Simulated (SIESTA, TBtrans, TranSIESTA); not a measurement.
# Transport through C5 chain between two B chains (relaxed at zero bias, lead layers held), part 2 of 6

Wanted: T(E) and the current-voltage curve of C5 chain between two B chains (relaxed at zero bias, lead layers held). The current runs along the third cell vector; the first and last atoms are layers of the leads.

SIESTA 5.4.2, TranSIESTA 5.4.2 and TBtrans 5.4.2; PBE, numerical atomic orbitals (DZP), PseudoDojo norm-conserving files converted to PSML; Green functions with half-infinite leads (the session's first sound run).

So far. Step 2 (Relaxation with the leads held): The path lists 13 of the run's 14 geometries; the energy of the last one is missing from the table. From the first geometry to the last the energy changes by -0.386 eV. Step 3 (The electrode): SIESTA lists orbital radii in bohr. The longest on the lead's atoms, 6.39 bohr, is 3.38 Å, so two such orbitals overlap up to 6.77 Å; the nearest atoms of layers two apart are 9.30 Å apart.

### Step 4. Self-consistent junction, 0 V

This step: PBE, numerical atomic orbitals (DZP), PseudoDojo norm-conserving files converted to PSML; open system by non-equilibrium Green functions (TranSIESTA 5.4.2).

System of this step: C5 chain between two B chains as built, then relaxed. The cell holds 19 atoms: 14 B and 5 C. Its edges and angles: a = 9.000 Å, b = 9.000 Å, c = 28.028 Å, α = 90.0°, β = 90.0°, γ = 90.0°. Regions: left electrode layer, 5 atoms (5 B); scattering region, 9 atoms (4 B and 5 C); right electrode layer, 5 atoms (5 B). Vacuum lies along a and b. The structure's axis is c.

The scattering region is made self-consistent with the leads attached; the density comes from a contour in the complex plane, and the charge is free to flow in or out.

DEV.fdf

```
SystemLabel DEV
NumberOfAtoms 19
NumberOfSpecies 2
%block ChemicalSpeciesLabel
  1 5 B
  2 6 C
%endblock ChemicalSpeciesLabel
LatticeConstant 1.0 Ang
%block LatticeVectors
  9.000000 0.000000 0.000000
  0.000000 9.000000 0.000000
  0.000000 0.000000 28.028200
%endblock LatticeVectors
AtomicCoordinatesFormat Ang
%block AtomicCoordinatesAndAtomicSpecies
  4.500000 4.500000 0.775000 1
  4.500000 4.500000 2.325000 1
  4.500000 4.500000 3.875000 1
  4.500000 4.500000 5.425000 1
  4.500000 4.500000 6.975000 1
  4.500000 4.500000 8.506869 1
  4.500000 4.500000 10.046980 1
  4.500000 4.500000 11.431966 2
  4.500000 4.500000 12.719772 2
  4.500000 4.500000 14.009437 2
  4.500000 4.500000 15.299438 2
  4.500000 4.500000 16.587722 2
  4.500000 4.500000 17.974173 1
  4.500000 4.500000 19.517794 1
  4.500000 4.500000 21.053200 1
  4.500000 4.500000 22.603200 1
  4.500000 4.500000 24.153200 1
  4.500000 4.500000 25.703200 1
  4.500000 4.500000 27.253200 1
%endblock AtomicCoordinatesAndAtomicSpecies
XC.Functional GGA
XC.Authors PBE
PAO.BasisSize DZP
PAO.EnergyShift 0.01 Ry
PAO.SplitNorm 0.15
Mesh.Cutoff 250 Ry
ElectronicTemperature 300 K
Spin non-polarized
MaxSCFIterations 200
SCF.MustConverge true
SCF.DM.Tolerance 0.002
SCF.H.Tolerance 0.03 eV
TS.SCF.DM.Tolerance 0.0001
TS.SCF.H.Tolerance 2.205e-04 Ry
SCF.Mixer.Method Pulay
SCF.Mixer.Weight 0.1
SCF.Mixer.History 10
WriteMullikenPop 1
%block kgrid.MonkhorstPack
  1 0 0 0.0
  0 1 0 0.0
  0 0 6 0.0
%endblock kgrid.MonkhorstPack
%block TS.Elecs
  Left
  Right
%endblock TS.Elecs
%block TS.Elec.Left
  HS ELEC.TSHS
  DM-init bulk
  chemical-potential Left
  semi-inf-direction -A3
  electrode-position 1
  bulk true
  Eta 0.0001 eV
  Out-of-core true
  tbt.Out-of-core false
%endblock TS.Elec.Left
%block TS.Elec.Right
  HS ELEC.TSHS
  DM-init bulk
  chemical-potential Right
  semi-inf-direction +A3
  electrode-position end -1
  bulk true
  Eta 0.0001 eV
  Out-of-core true
  tbt.Out-of-core false
%endblock TS.Elec.Right
%block TS.ChemPots
  Left
  Right
%endblock TS.ChemPots
%block TS.ChemPot.Left
  mu V/2
  contour.eq
    begin
      C-Left
      T-Left
    end
%endblock TS.ChemPot.Left
%block TS.Contour.C-Left
  part circle
  from -30.0 eV + V/2 to -10 kT + V/2
  points 25
  method g-legendre
%endblock TS.Contour.C-Left
%block TS.Contour.T-Left
  part tail
  from prev to inf
  points 10
  method g-fermi
%endblock TS.Contour.T-Left
%block TS.ChemPot.Right
  mu -V/2
  contour.eq
    begin
      C-Right
      T-Right
    end
%endblock TS.ChemPot.Right
%block TS.Contour.C-Right
  part circle
  from -30.0 eV - V/2 to -10 kT - V/2
  points 25
  method g-legendre
%endblock TS.Contour.C-Right
%block TS.Contour.T-Right
  part tail
  from prev to inf
  points 10
  method g-fermi
%endblock TS.Contour.T-Right
TS.Elecs.Neglect.Principal true
TS.Contours.Eq.Pole 2.5 eV
%block TS.Contours.nEq
  neq
%endblock TS.Contours.nEq
%block TS.Contour.nEq.neq
  part line
  from -|V|/2 - 5 kT to |V|/2 + 5 kT
  delta 0.02 eV
  method mid-rule
%endblock TS.Contour.nEq.neq
SaveElectrostaticPotential true
DM.UseSaveDM true
SolutionMethod transiesta
TS.Voltage 0 eV
TS.SCF.dQ.Converge false
TS.Contours.nEq.Eta 0.005 eV
```

On the command line:

```
$ OMP_NUM_THREADS=1 mpirun -n 4 siesta DEV.fdf > main.scf0.out
```

Log:

```text
[set-up: chosen lines alone; mixer, timer, moment and ruler lines and repeats of a warning are left out throughout]
                           *  WELCOME TO SIESTA  *
reinit: Reading from file DEV.fdf
reinit: System Label: DEV
# WARNING: This information might be incomplete!
siesta: System type = chain
initatomlists: Number of atoms, orbitals, and projectors:     19   247   152
redata: Spin configuration                          = none
redata: Mesh Cutoff                                 =   250.0000 Ry
redata: Max. number of SCF Iter                     =      200
Total number of electrons:    62.000000
siesta: k-grid: Number of k-points = 4
ts: Voltage                                         =    0.0000 Volts
ts: Electronic temperature                          =  300.000000 K
ts: Solution method                                 =    BTD
ts:           >> Electrodes <<
ts: >> Left
ts:   Semi-infinite direction for electrode         = negative wrt. E3
ts:   Chemical shift                                =    0.000000 eV
ts:   Electronic temperature                        =  300.000000 K
ts:   Bulk H, S in electrode region                 =    T
ts: >> Right
ts:   Semi-infinite direction for electrode         = positive wrt. E3
ts:   Chemical shift                                =    0.000000 eV
ts:   Electronic temperature                        =  300.000000 K
ts:   Bulk H, S in electrode region                 =    T
ts:            >> Residual contour <<
ts:    Number of poles                              =   16
ts:          >> Equilibrium contour <<
 Left principal cell is perfect!
 Right principal cell is perfect!
Attempting to read DM, EDM from TSDE file... Failed...
Attempting to read DM from file... Failed...
transiesta: Initialization run using siesta
InitMesh: MESH = 90 x 90 x 270 = 2187000
InitMesh: Mesh cutoff (required, used) =   250.000   256.472 Ry
[...]
iscf     Eharris(eV)        E_KS(eV)     FreeEng(eV)     dDmax    Ef(eV) dHmax(eV)
   scf:    1    -1921.802945    -1901.645112    -1901.648173  1.948738 -6.806309  4.576040
   scf:    2    -1903.983459    -1903.031182    -1903.042702  0.034784 -6.633392  4.618881
   scf:    3    -1903.362086    -1903.201845    -1903.214295  0.006450 -6.584903  4.064989
   scf:    4    -1904.180204    -1904.013876    -1904.033109  0.075145 -6.041200  4.425647
   scf:    5    -1904.628094    -1904.556156    -1904.573852  0.024839 -5.806346  2.209682
   scf:    6    -1904.825489    -1904.729268    -1904.745379  0.021605 -5.569344  0.682419
   scf:    7    -1904.776228    -1904.771800    -1904.790117  0.006860 -5.525332  0.279221
   scf:    8    -1904.789897    -1904.783357    -1904.800155  0.003159 -5.501840  0.100526
   scf:    9    -1904.786284    -1904.785096    -1904.801611  0.001402 -5.500620  0.047394
   scf:   10    -1904.785112    -1904.785140    -1904.801785  0.000526 -5.507610  0.038748
   scf:   11    -1904.786046    -1904.785648    -1904.802191  0.001671 -5.516244  0.031203
   scf:   12    -1904.785710    -1904.785715    -1904.802380  0.002001 -5.531275  0.018385
   scf:   13    -1904.785765    -1904.785748    -1904.802400  0.000393 -5.536064  0.005349
SCF Convergence by DM+H criterion
max |DM_out - DM_in|         :     0.0003926671
max |H_out - H_in|      (eV) :     0.0053490908
SCF cycle converged after 13 iterations
[...]
*  WELCOME TO TRANSIESTA  *
[...]
transiesta: Initializing bulk DM in electrodes.
[...]
transiesta: Charge distribution, target =     62.00000
Total charge                  [Q]  :     61.88182
Device                        [D]  :     30.36208
Left                          [E1] :    13.66241
Left                 / device [C1] :     1.42925
Right                         [E2] :    13.66241
Right                / device [C2] :     1.42807
Other                         [O]  :      1.33759
Excess charge                [dQ]  : -1.18184E-01
ts-q:         D        E1        C1        E2        C2         dQ
ts-q:    30.624    13.662     1.261    13.662     1.274 -0.179E+00
[...]
iscf     Eharris(eV)        E_KS(eV)     FreeEng(eV)     dDmax    Ef(eV) dHmax(eV)
ts-scf:    1    -2413.992738    -2415.812090    -2415.812090  0.168584 -5.536064  1.258806
ts-q:    30.500    13.662     1.439    13.662     1.430  0.317E-01
ts-scf:    2    -2423.281506    -2419.682284    -2419.682284  0.194800 -5.536064  0.730907
ts-q:    30.383    13.662     1.401    13.662     1.421 -0.133E+00
ts-scf:    3    -2415.978539    -2417.891397    -2417.891397  0.070801 -5.536064  0.755758
ts-q:    30.434    13.662     1.428    13.662     1.425 -0.503E-01
ts-scf:    4    -2419.505293    -2418.702719    -2418.702719  0.035382 -5.536064  0.189319
ts-q:    30.451    13.662     1.431    13.662     1.445 -0.108E-01
ts-scf:    5    -2419.397246    -2419.052938    -2419.052938  0.023695 -5.536064  0.398392
ts-q:    30.426    13.662     1.436    13.662     1.437 -0.384E-01
ts-scf:    6    -2418.472440    -2418.767666    -2418.767666  0.019909 -5.536064  0.068678
ts-q:    30.432    13.662     1.443    13.662     1.442 -0.203E-01
ts-scf:    7    -2419.036896    -2418.901643    -2418.901643  0.008866 -5.536064  0.045313
ts-q:    30.419    13.662     1.441    13.662     1.443 -0.345E-01
ts-scf:    8    -2418.574338    -2418.739102    -2418.739102  0.009288 -5.536064  0.077050
ts-q:    30.432    13.662     1.445    13.662     1.444 -0.163E-01
ts-scf:    9    -2419.092056    -2418.914985    -2418.914985  0.005417 -5.536064  0.057494
ts-q:    30.422    13.662     1.443    13.662     1.443 -0.293E-01
ts-scf:   10    -2418.668671    -2418.792723    -2418.792723  0.003328 -5.536064  0.028037
ts-q:    30.429    13.662     1.444    13.662     1.444 -0.210E-01
ts-scf:   11    -2418.953422    -2418.872694    -2418.872694  0.002419 -5.536064  0.024633
ts-q:    30.427    13.662     1.443    13.662     1.443 -0.247E-01
ts-scf:   12    -2418.805079    -2418.839102    -2418.839102  0.000960 -5.536064  0.001620
ts-q:    30.427    13.662     1.443    13.662     1.443 -0.247E-01
ts-scf:   13    -2418.838901    -2418.839005    -2418.839005  0.000078 -5.536064  0.000812
SCF Convergence by DM+H criterion
max |DM_out - DM_in|         :     0.0000783043
max |H_out - H_in|      (eV) :     0.0008120837
     Q(TS) - Q(dev)          :    -0.0247257753
SCF cycle converged after 13 iterations
[...]
siesta: E_KS(eV) =            -1904.7784
[...]
Max    0.284320    constrained
[...]
Max    0.284320    constrained
[...]
transiesta: Charge distribution, target =     62.00000
Total charge                  [Q]  :     61.97527
Device                        [D]  :     30.42679
Left                          [E1] :    13.66241
Left                 / device [C1] :     1.44286
Right                         [E2] :    13.66241
Right                / device [C2] :     1.44322
Other                         [O]  :      1.33759
Excess charge                [dQ]  : -2.47258E-02
[...]
siesta: Final energy (eV):
siesta:  Band Struct. =    -666.979014
siesta:       Kinetic =    1221.000221
siesta:       Hartree =    2314.083485
siesta:         Edftu =       0.000000
siesta:       Eso     =       0.000000
siesta:    Ext. field =       0.000000
siesta:         Exch. =    -650.558872
siesta:         Corr. =     -66.264186
siesta:     Bulk bias =       0.000000
siesta:   Exch.-corr. =    -716.823058
siesta:  Ion-electron =   -5702.224845
siesta:       Ion-ion =     979.185818
siesta:       Ekinion =       0.000000
siesta: D3 dispersion =       0.000000
siesta:         Total =   -1904.778379
ts:         E-dN  =       0.000000
ts:     Band Stru =    -401.037254
ts:       Kinetic =     749.868680
ts:      Ion-elec =   -5745.153930
ts:         Total =   -2418.839005
siesta:         Fermi =      -5.536064
siesta: Atomic forces (eV/Ang):
siesta:      1    0.000000    0.000000    0.003978
siesta:      2    0.000000    0.000000    0.014778
siesta:      3    0.000000    0.000000    0.026518
siesta:      4   -0.000000    0.000000   -0.173410
siesta:      5   -0.000000    0.000000   -0.242309
siesta:      6    0.000000   -0.000000   -0.284320
siesta:      7   -0.000000    0.000000    0.111505
siesta:      8   -0.000000    0.000000   -0.011881
siesta:      9    0.000000    0.000000   -0.001385
siesta:     10   -0.000000    0.000000    0.025408
siesta:     11    0.000000    0.000000    0.014325
siesta:     12    0.000000    0.000000    0.053530
siesta:     13   -0.000000    0.000000   -0.075307
siesta:     14    0.000000    0.000000    0.276366
siesta:     15    0.000000    0.000000    0.131962
siesta:     16   -0.000000    0.000000    0.171682
siesta:     17    0.000000    0.000000   -0.025416
siesta:     18    0.000000    0.000000   -0.014790
siesta:     19   -0.000000    0.000000   -0.004397
siesta: ----------------------------------------
siesta:    Tot    0.000000    0.000000   -0.003163
[...]
WARNING: BASIS_ENTHALPY and BASIS_HARRIS_ENTHALPY files are deprecated. They will be removed in future releases.
[...]
Mulliken Atomic Populations:
Atom #   charge [q] valence [e]  Species
     1     0.000000    3.000000  B
     2    -0.000000    3.000000  B
     3     0.000087    2.999913  B
     4    -0.003804    3.003804  B
     5    -0.048918    3.048918  B
     6    -0.027326    3.027326  B
     7    -0.351493    3.351493  B
     8     0.356780    3.643220  C
     9     0.086197    3.913803  C
    10     0.000965    3.999035  C
    11     0.086276    3.913724  C
    12     0.356367    3.643633  C
    13    -0.351593    3.351593  B
    14    -0.025998    3.025998  B
    15    -0.048218    3.048218  B
    16    -0.004657    3.004657  B
    17     0.000061    2.999939  B
    18    -0.000000    3.000000  B
    19    -0.000000    3.000000  B
--------------------
 Total     0.024726
[...]
dhscf: Vacuum level (max, mean) =   -0.146205   -0.200345 eV
[...]
Job completed
Job completed
```

Elapsed: 16 s, on 4 MPI ranks of Arm Neoverse V2, shared host; peak memory 0.99 GiB.

Numbers from this step:

- orbitals: 247
- excess charge of the open region: -0.0247 e

The open region is not held to a fixed charge; it ends 0.025 electron under neutrality, which is small.

[end of part 2 of 6]

[Logs are printed without paths, hosts, clocks, repeated set-up lines and the standing remarks that a program may print on its own settings, such as how far it seeks lower states.]

[Hosts, paths, dates, database ids (printed as entryN), source tags and the programs' standing remarks are cut or masked in the printed files.]

[The hand estimate by Mott's formula is printed only where it lies within 25 % of the full integral.]
